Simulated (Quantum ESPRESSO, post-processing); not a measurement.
# bismuthene, 1 layer: a series in biaxial strain, part 6 of 6

What law, if any, do the results for bismuthene, 1 layer follow against biaxial strain?

Quantum ESPRESSO 7.5; plane-wave DFT, PBE, GBRV ultrasoft pseudopotentials.

So far. Step 7 (Relaxing the ions, -3 %): The relaxation lowers the energy by 6 meV an atom. Step 9 (Relaxation with pw.x, 3 %): The relaxation lowers the energy by 4 meV an atom.

## Step 10: SCF with pw.x, 3 %

The input, m7.scf.in:

```
&control
  prefix = 'm7.scf'
  outdir = './out'
  pseudo_dir = './pseudo'
  calculation = 'scf'
  tprnfor = .true.
/
&system
  ibrav = 0
  nat = 2
  ntyp = 1
  ecutwfc = 40
  ecutrho = 200
  occupations = 'smearing'
  smearing = 'fd'
  degauss = 0.002
  nbnd = 19
/
&electrons
  conv_thr = 1e-09
  mixing_beta = 0.4
  electron_maxstep = 120
  mixing_mode = 'plain'
/
ATOMIC_SPECIES
  Bi  208.9804  bi_pbe_v1.uspp.F.UPF
CELL_PARAMETERS angstrom
  4.46853438185000 0.00000000000000 0.00000000000000
  -2.23426719144000 3.86986429297000 0.00000000000000
  0.00000000000000 0.00000000000000 16.74000000000000
ATOMIC_POSITIONS crystal
  Bi  0.666666666700 0.333333333300 0.449909934900
  Bi  0.333333333300 0.666666666700 0.550090065100
K_POINTS automatic
  12 12 1 0 0 0
```

The run is started by

```
$ OMP_NUM_THREADS=1 mpirun -n 4 pw.x -nk 4 -in m7.scf.in > m7.scf.out
```

The program printed:

```text
[banner, memory and clock lines left out]
Program PWSCF v.7.5 starts
[...]
Message from routine setup:
[...]
number of electrons       =        30.00
     number of Kohn-Sham states=           19
     kinetic-energy cutoff     =      40.0000  Ry
     charge density cutoff     =     200.0000  Ry
[...]
number of k points=    19  Fermi-Dirac smearing, width (Ry)=  0.0020
[...]
Dense  grid:    93173 G-vectors     FFT dimensions: (  40,  40, 144)
[...]
negative rho (up, down):  9.184E-02 0.000E+00
     Starting wfcs are   18 randomized atomic wfcs +    1 random wfcs
[...]
negative rho (up, down):  8.513E-02 0.000E+00
[...]
estimated scf accuracy    <       1.46518428 Ry
[...]
negative rho (up, down):  8.587E-02 0.000E+00
[...]
estimated scf accuracy    <       0.13247278 Ry
[...]
negative rho (up, down):  8.742E-02 0.000E+00
[...]
estimated scf accuracy    <       0.00562907 Ry
[...]
negative rho (up, down):  8.823E-02 0.000E+00
[...]
estimated scf accuracy    <       0.00071494 Ry
[...]
negative rho (up, down):  8.861E-02 0.000E+00
[...]
estimated scf accuracy    <       0.00007777 Ry
[...]
negative rho (up, down):  8.859E-02 0.000E+00
[...]
estimated scf accuracy    <       0.00000366 Ry
[...]
negative rho (up, down):  8.862E-02 0.000E+00
[...]
estimated scf accuracy    <       0.00000296 Ry
[...]
negative rho (up, down):  8.864E-02 0.000E+00
[...]
estimated scf accuracy    <       0.00000036 Ry
[...]
negative rho (up, down):  8.865E-02 0.000E+00
[...]
estimated scf accuracy    <       0.00000001 Ry
[...]
negative rho (up, down):  8.864E-02 0.000E+00
[...]
estimated scf accuracy    <          8.2E-09 Ry
[...]
negative rho (up, down):  8.864E-02 0.000E+00
[...]
the Fermi energy is    -0.8179 ev
!    total energy              =    -370.52704982 Ry
     estimated scf accuracy    <          9.9E-10 Ry
     smearing contrib. (-TS)   =      -0.00000004 Ry
     internal energy E=F+TS    =    -370.52704978 Ry
[...]
one-electron contribution =    -733.19600122 Ry
     hartree contribution      =     373.36674239 Ry
     xc contribution           =    -129.14582992 Ry
     ewald contribution        =     118.44803898 Ry
     convergence has been achieved in  11 iterations
     negative rho (up, down):  8.864E-02 0.000E+00
[...]
Total force =     0.000153     Total SCF correction =     0.000223
[...]
```

Elapsed: 20 s, on 4 MPI ranks of Arm Neoverse V1, shared host; peak memory 0.64 GiB.

Numbers from this step:

```
free energy                          : -5041.2773 eV
Fermi energy                         : -0.8179 eV
valence top, on the run's zero       : -1.100 eV
conduction bottom, on the run's zero : -0.5558 eV
gap by band count                    : 0.5437 eV
```

## Step 11: Relaxation with pw.x, 4 %

The input, m8.relax.in:

```
&control
  prefix = 'm8.relax'
  outdir = './out'
  pseudo_dir = './pseudo'
  nstep = 40
  forc_conv_thr = 0.0003
  calculation = 'relax'
  tstress = .true.
/
&system
  ibrav = 0
  nat = 2
  ntyp = 1
  ecutwfc = 50
  ecutrho = 250
  occupations = 'smearing'
  smearing = 'fd'
  degauss = 0.002
/
&electrons
  conv_thr = 1e-09
  mixing_beta = 0.4
  electron_maxstep = 120
  mixing_mode = 'plain'
/
&ions
/
ATOMIC_SPECIES
  Bi  208.9804  bi_pbe_v1.uspp.F.UPF
CELL_PARAMETERS angstrom
  4.51191821080000 0.00000000000000 0.00000000000000
  -2.25595910592000 3.90743579096000 0.00000000000000
  0.00000000000000 0.00000000000000 16.74000000000000
ATOMIC_POSITIONS crystal
  Bi  0.666666666700 0.333333333300 0.448398542000
  Bi  0.333333333300 0.666666666700 0.551601458000
K_POINTS automatic
  12 12 1 0 0 0
```

The run is started by

```
$ OMP_NUM_THREADS=1 mpirun -n 4 pw.x -nk 4 -in m8.relax.in > m8.relax.out
```

The program printed:

```text
[banner, memory and clock lines left out]
Program PWSCF v.7.5 starts
[...]
Message from routine setup:
[...]
number of electrons       =        30.00
     number of Kohn-Sham states=           19
     kinetic-energy cutoff     =      50.0000  Ry
     charge density cutoff     =     250.0000  Ry
[...]
number of k points=    19  Fermi-Dirac smearing, width (Ry)=  0.0020
[...]
Dense  grid:   133059 G-vectors     FFT dimensions: (  45,  45, 160)
[...]
negative rho (up, down):  9.035E-02 0.000E+00
     Starting wfcs are   18 randomized atomic wfcs +    1 random wfcs
[...]
negative rho (up, down):  8.406E-02 0.000E+00
[...]
estimated scf accuracy    <       1.46669502 Ry
[...]
negative rho (up, down):  8.457E-02 0.000E+00
[...]
estimated scf accuracy    <       0.13590421 Ry
[...]
negative rho (up, down):  8.609E-02 0.000E+00
[...]
estimated scf accuracy    <       0.00565949 Ry
[...]
negative rho (up, down):  8.678E-02 0.000E+00
[...]
estimated scf accuracy    <       0.00073324 Ry
[...]
negative rho (up, down):  8.719E-02 0.000E+00
[...]
estimated scf accuracy    <       0.00009713 Ry
[...]
negative rho (up, down):  8.717E-02 0.000E+00
[...]
estimated scf accuracy    <       0.00000530 Ry
[...]
negative rho (up, down):  8.719E-02 0.000E+00
[...]
estimated scf accuracy    <       0.00000281 Ry
[...]
negative rho (up, down):  8.721E-02 0.000E+00
[...]
estimated scf accuracy    <       0.00000061 Ry
[...]
negative rho (up, down):  8.721E-02 0.000E+00
[...]
estimated scf accuracy    <       0.00000005 Ry
[...]
negative rho (up, down):  8.721E-02 0.000E+00
[...]
estimated scf accuracy    <       0.00000002 Ry
[...]
negative rho (up, down):  8.721E-02 0.000E+00
[...]
estimated scf accuracy    <          3.8E-09 Ry
[...]
negative rho (up, down):  8.721E-02 0.000E+00
[...]
the Fermi energy is    -0.8194 ev
!    total energy              =    -370.52715700 Ry
     estimated scf accuracy    <          2.3E-10 Ry
     smearing contrib. (-TS)   =      -0.00000005 Ry
     internal energy E=F+TS    =    -370.52715695 Ry
[...]
one-electron contribution =    -718.23903717 Ry
     hartree contribution      =     365.83702661 Ry
     xc contribution           =    -129.11117299 Ry
     ewald contribution        =     110.98602660 Ry
     convergence has been achieved in  12 iterations
     negative rho (up, down):  8.721E-02 0.000E+00
[...]
Total force =     0.024163     Total SCF correction =     0.000095
[...]
negative rho (up, down):  8.721E-02 0.000E+00
[...]
negative rho (up, down):  8.987E-02 0.000E+00
[...]
negative rho (up, down):  8.981E-02 0.000E+00
[...]
estimated scf accuracy    <       0.00001346 Ry
[...]
negative rho (up, down):  8.975E-02 0.000E+00
[...]
estimated scf accuracy    <       0.00000256 Ry
[...]
negative rho (up, down):  8.972E-02 0.000E+00
[...]
estimated scf accuracy    <       0.00000009 Ry
[...]
negative rho (up, down):  8.971E-02 0.000E+00
[...]
estimated scf accuracy    <          9.1E-09 Ry
[...]
negative rho (up, down):  8.971E-02 0.000E+00
[...]
estimated scf accuracy    <          1.5E-09 Ry
[...]
negative rho (up, down):  8.970E-02 0.000E+00
[...]
the Fermi energy is    -0.8588 ev
!    total energy              =    -370.52766533 Ry
     estimated scf accuracy    <          5.2E-10 Ry
     smearing contrib. (-TS)   =      -0.00000005 Ry
     internal energy E=F+TS    =    -370.52766528 Ry
[...]
one-electron contribution =    -720.17646687 Ry
     hartree contribution      =     366.79653545 Ry
     xc contribution           =    -129.11772732 Ry
     ewald contribution        =     111.96999347 Ry
     convergence has been achieved in   6 iterations
     negative rho (up, down):  8.970E-02 0.000E+00
[...]
Total force =     0.017822     Total SCF correction =     0.000022
[...]
negative rho (up, down):  8.970E-02 0.000E+00
[...]
negative rho (up, down):  9.141E-02 0.000E+00
[...]
negative rho (up, down):  9.134E-02 0.000E+00
[...]
estimated scf accuracy    <       0.00001651 Ry
[...]
negative rho (up, down):  9.126E-02 0.000E+00
[...]
estimated scf accuracy    <       0.00000316 Ry
[...]
negative rho (up, down):  9.123E-02 0.000E+00
[...]
estimated scf accuracy    <       0.00000010 Ry
[...]
negative rho (up, down):  9.120E-02 0.000E+00
[...]
estimated scf accuracy    <       0.00000002 Ry
[...]
negative rho (up, down):  9.120E-02 0.000E+00
[...]
estimated scf accuracy    <          1.3E-09 Ry
[...]
negative rho (up, down):  9.120E-02 0.000E+00
[...]
estimated scf accuracy    <          3.5E-10 Ry
[...]
negative rho (up, down):  9.120E-02 0.000E+00
[...]
the Fermi energy is    -0.9034 ev
!    total energy              =    -370.52804450 Ry
     estimated scf accuracy    <          7.9E-12 Ry
     smearing contrib. (-TS)   =      -0.00000005 Ry
     internal energy E=F+TS    =    -370.52804446 Ry
[...]
one-electron contribution =    -722.30054233 Ry
     hartree contribution      =     367.84816086 Ry
     xc contribution           =    -129.12495276 Ry
     ewald contribution        =     113.04928978 Ry
     convergence has been achieved in   7 iterations
     negative rho (up, down):  9.120E-02 0.000E+00
[...]
Total force =     0.010675     Total SCF correction =     0.000003
[...]
negative rho (up, down):  9.120E-02 0.000E+00
[...]
negative rho (up, down):  9.133E-02 0.000E+00
[...]
negative rho (up, down):  9.121E-02 0.000E+00
[...]
estimated scf accuracy    <       0.00003769 Ry
[...]
negative rho (up, down):  9.108E-02 0.000E+00
[...]
estimated scf accuracy    <       0.00000693 Ry
[...]
negative rho (up, down):  9.103E-02 0.000E+00
[...]
estimated scf accuracy    <       0.00000047 Ry
[...]
negative rho (up, down):  9.099E-02 0.000E+00
[...]
estimated scf accuracy    <       0.00000008 Ry
[...]
negative rho (up, down):  9.098E-02 0.000E+00
[...]
estimated scf accuracy    <          5.2E-09 Ry
[...]
negative rho (up, down):  9.098E-02 0.000E+00
[...]
estimated scf accuracy    <          2.2E-09 Ry
[...]
negative rho (up, down):  9.098E-02 0.000E+00
[...]
estimated scf accuracy    <          4.6E-11 Ry
[...]
negative rho (up, down):  9.097E-02 0.000E+00
[...]
estimated scf accuracy    <          5.8E-11 Ry
[...]
negative rho (up, down):  9.097E-02 0.000E+00
[...]
the Fermi energy is    -0.9710 ev
!    total energy              =    -370.52825202 Ry
     estimated scf accuracy    <          1.9E-12 Ry
     smearing contrib. (-TS)   =      -0.00000005 Ry
     internal energy E=F+TS    =    -370.52825198 Ry
[...]
one-electron contribution =    -725.45730077 Ry
     hartree contribution      =     369.40985819 Ry
     xc contribution           =    -129.13576706 Ry
     ewald contribution        =     114.65495766 Ry
     convergence has been achieved in   9 iterations
     negative rho (up, down):  9.097E-02 0.000E+00
[...]
Total force =     0.000262     Total SCF correction =     0.000003
[...]
negative rho (up, down):  9.097E-02 0.000E+00
[...]
negative rho (up, down):  9.100E-02 0.000E+00
[...]
negative rho (up, down):  9.101E-02 0.000E+00
[...]
estimated scf accuracy    <       0.00000002 Ry
[...]
negative rho (up, down):  9.101E-02 0.000E+00
[...]
estimated scf accuracy    <          4.0E-09 Ry
[...]
negative rho (up, down):  9.101E-02 0.000E+00
[...]
estimated scf accuracy    <          1.6E-10 Ry
[...]
negative rho (up, down):  9.101E-02 0.000E+00
[...]
estimated scf accuracy    <          2.6E-11 Ry
[...]
negative rho (up, down):  9.101E-02 0.000E+00
[...]
the Fermi energy is    -0.9694 ev
!    total energy              =    -370.52825214 Ry
     estimated scf accuracy    <          3.1E-12 Ry
     smearing contrib. (-TS)   =      -0.00000005 Ry
     internal energy E=F+TS    =    -370.52825209 Ry
[...]
one-electron contribution =    -725.38181453 Ry
     hartree contribution      =     369.37251332 Ry
     xc contribution           =    -129.13550505 Ry
     ewald contribution        =     114.61655416 Ry
     convergence has been achieved in   5 iterations
     negative rho (up, down):  9.101E-02 0.000E+00
[...]
Total force =     0.000008     Total SCF correction =     0.000005
[...]
negative rho (up, down):  9.101E-02 0.000E+00
[...]
```

The job ended after 1.9 min (4 MPI ranks; peak memory 0.85 GiB; 7.5 min of CPU time).

Step by step:

```csv
step,energy less that of the first step (eV),largest force (eV/Å)
1,0.0000,0.4393
2,-0.0069,0.3240
3,-0.0121,0.1941
4,-0.0149,0.0048
5,-0.0149,0.0001
```

The atoms that moved most (Å):

```csv
atom,dx,dy,dz,length
Bi1,0.000,0.000,0.033,0.033
Bi2,0.000,0.000,-0.033,0.033
```

Final coordinates:

```
CELL_PARAMETERS angstrom
4.51192 0.00000 0.00000
-2.25596 3.90744 0.00000
0.00000 0.00000 16.74000
ATOMIC_POSITIONS crystal
Bi 0.66667 0.33333 0.45040
Bi 0.33333 0.66667 0.54960
```

The relaxation lowers the energy by 7 meV an atom.

Read from the output:

| Property | Result |
| --- | --- |
| free energy | -5041.2937 eV |
| Fermi energy | -0.9694 eV |

## Step 12: Ground state, 4 %

The input, m8.scf.in:

```
&control
  prefix = 'm8.scf'
  outdir = './out'
  pseudo_dir = './pseudo'
  calculation = 'scf'
  tprnfor = .true.
/
&system
  ibrav = 0
  nat = 2
  ntyp = 1
  ecutwfc = 40
  ecutrho = 200
  occupations = 'smearing'
  smearing = 'fd'
  degauss = 0.002
  nbnd = 19
/
&electrons
  conv_thr = 1e-09
  mixing_beta = 0.4
  electron_maxstep = 120
  mixing_mode = 'plain'
/
ATOMIC_SPECIES
  Bi  208.9804  bi_pbe_v1.uspp.F.UPF
CELL_PARAMETERS angstrom
  4.51191821080000 0.00000000000000 0.00000000000000
  -2.25595910592000 3.90743579096000 0.00000000000000
  0.00000000000000 0.00000000000000 16.74000000000000
ATOMIC_POSITIONS crystal
  Bi  0.666666666700 0.333333333300 0.450398907400
  Bi  0.333333333300 0.666666666700 0.549601092600
K_POINTS automatic
  12 12 1 0 0 0
```

The run is started by

```
$ OMP_NUM_THREADS=1 mpirun -n 4 pw.x -nk 4 -in m8.scf.in > m8.scf.out
```

The program printed:

```text
[banner, memory and clock lines left out]
Program PWSCF v.7.5 starts
[...]
Message from routine setup:
[...]
number of electrons       =        30.00
     number of Kohn-Sham states=           19
     kinetic-energy cutoff     =      40.0000  Ry
     charge density cutoff     =     200.0000  Ry
[...]
number of k points=    19  Fermi-Dirac smearing, width (Ry)=  0.0020
[...]
Dense  grid:    95093 G-vectors     FFT dimensions: (  40,  40, 144)
[...]
negative rho (up, down):  9.165E-02 0.000E+00
     Starting wfcs are   18 randomized atomic wfcs +    1 random wfcs
[...]
negative rho (up, down):  8.472E-02 0.000E+00
[...]
estimated scf accuracy    <       1.46708078 Ry
[...]
negative rho (up, down):  8.549E-02 0.000E+00
[...]
estimated scf accuracy    <       0.13277138 Ry
[...]
negative rho (up, down):  8.706E-02 0.000E+00
[...]
estimated scf accuracy    <       0.00587006 Ry
[...]
negative rho (up, down):  8.766E-02 0.000E+00
[...]
estimated scf accuracy    <       0.00069440 Ry
[...]
negative rho (up, down):  8.815E-02 0.000E+00
[...]
estimated scf accuracy    <       0.00012387 Ry
[...]
negative rho (up, down):  8.816E-02 0.000E+00
[...]
estimated scf accuracy    <       0.00000701 Ry
[...]
negative rho (up, down):  8.818E-02 0.000E+00
[...]
estimated scf accuracy    <       0.00000380 Ry
[...]
negative rho (up, down):  8.820E-02 0.000E+00
[...]
estimated scf accuracy    <       0.00000070 Ry
[...]
negative rho (up, down):  8.820E-02 0.000E+00
[...]
estimated scf accuracy    <       0.00000011 Ry
[...]
negative rho (up, down):  8.820E-02 0.000E+00
[...]
estimated scf accuracy    <       0.00000010 Ry
[...]
negative rho (up, down):  8.821E-02 0.000E+00
[...]
estimated scf accuracy    <       0.00000001 Ry
[...]
negative rho (up, down):  8.821E-02 0.000E+00
[...]
estimated scf accuracy    <          7.7E-09 Ry
[...]
negative rho (up, down):  8.821E-02 0.000E+00
[...]
estimated scf accuracy    <          3.6E-09 Ry
[...]
negative rho (up, down):  8.820E-02 0.000E+00
[...]
estimated scf accuracy    <          3.6E-09 Ry
[...]
negative rho (up, down):  8.821E-02 0.000E+00
[...]
the Fermi energy is    -0.9677 ev
!    total energy              =    -370.52556142 Ry
     estimated scf accuracy    <          1.0E-10 Ry
     smearing contrib. (-TS)   =      -0.00000005 Ry
     internal energy E=F+TS    =    -370.52556137 Ry
[...]
one-electron contribution =    -725.38368974 Ry
     hartree contribution      =     369.37627738 Ry
     xc contribution           =    -129.13470315 Ry
     ewald contribution        =     114.61655414 Ry
     convergence has been achieved in  15 iterations
     negative rho (up, down):  8.821E-02 0.000E+00
[...]
Total force =     0.000037     Total SCF correction =     0.000005
[...]
```

Elapsed: 26 s, on 4 MPI ranks; peak memory 0.44 GiB.

Read from the output:

```
free energy                          : -5041.2571 eV
Fermi energy                         : -0.9677 eV
valence top, on the run's zero       : -1.246 eV
conduction bottom, on the run's zero : -0.7094 eV
gap by band count                    : 0.5371 eV
```

## Step 13: The series side by side

The series in one table, energies over the lowest:

```
biaxial strain  energy (eV)  gap along the path (eV)  upper vacuum level over the valence top of the mesh (eV)  lower vacuum level over that top (eV)
          -4 %       0.0517                    0.455                                                     3.686                                  3.686
          -3 %       0.0282                   0.5619                                                      3.82                                   3.82
          -2 %       0.0120                   0.5644                                                     3.947                                  3.947
          -1 %       0.0026                   0.5635                                                     4.066                                  4.066
           0 %       0.0000                   0.5605                                                     4.179                                  4.179
           1 %       0.0036                   0.5559                                                     4.285                                  4.285
           2 %       0.0130                   0.5502                                                     4.383                                  4.383
           3 %       0.0280                   0.5437                                                     4.474                                  4.474
           4 %       0.0483                   0.5371                                                      4.56                                   4.56
```

## Step 14: The arithmetic

A parabola through the energies within ±2 % has E = 31.27 eV × ε² +0.031 eV × ε; for the curvature, over A = 16.300 Å² this is 31.27 × 1/16.300 × 16.02 = 31 N/m.

## Step 15: Outcome

* C11 + C12: 31 N/m
* gap along the path, at -4 % and at 4 %: 0.46, 0.54 eV
* upper vacuum level over the valence top of the mesh, at -4 % and at 4 %: 3.69, 4.56 eV
* lower vacuum level over that top, at -4 % and at 4 %: 3.69, 4.56 eV

In words: The series holds 9 members; C11 + C12: 31 N/m (PBE, GBRV ultrasoft). The energy is lowest near zero strain. From -4 % to 4 % the gap along the path goes from 0.46 to 0.54 eV by way of 0.56 at -2 %. From -4 % to 4 % the upper vacuum level over the valence top of the mesh rises from 3.69 to 4.56 eV. From -4 % to 4 % the lower vacuum level over that top rises from 3.69 to 4.56 eV. Semilocal gaps are too small; the 1×1 cell can't ripple over many cells under compression as a free sheet would. No spin-orbit coupling.

[Logs are printed without paths, hosts, clocks, repeated set-up lines and the standing remarks that a program may print on its own settings, such as how far it seeks lower states.]

[Hosts, paths, dates, database ids (printed as entryN), source tags and the programs' standing remarks are cut or masked in the printed files.]

[Maps of the electrostatic potential energy from the unnamed code leave out the sawtooth potential of an applied field or a dipole correction, so their vacuum need not be flat; planar profiles and work functions include it.]
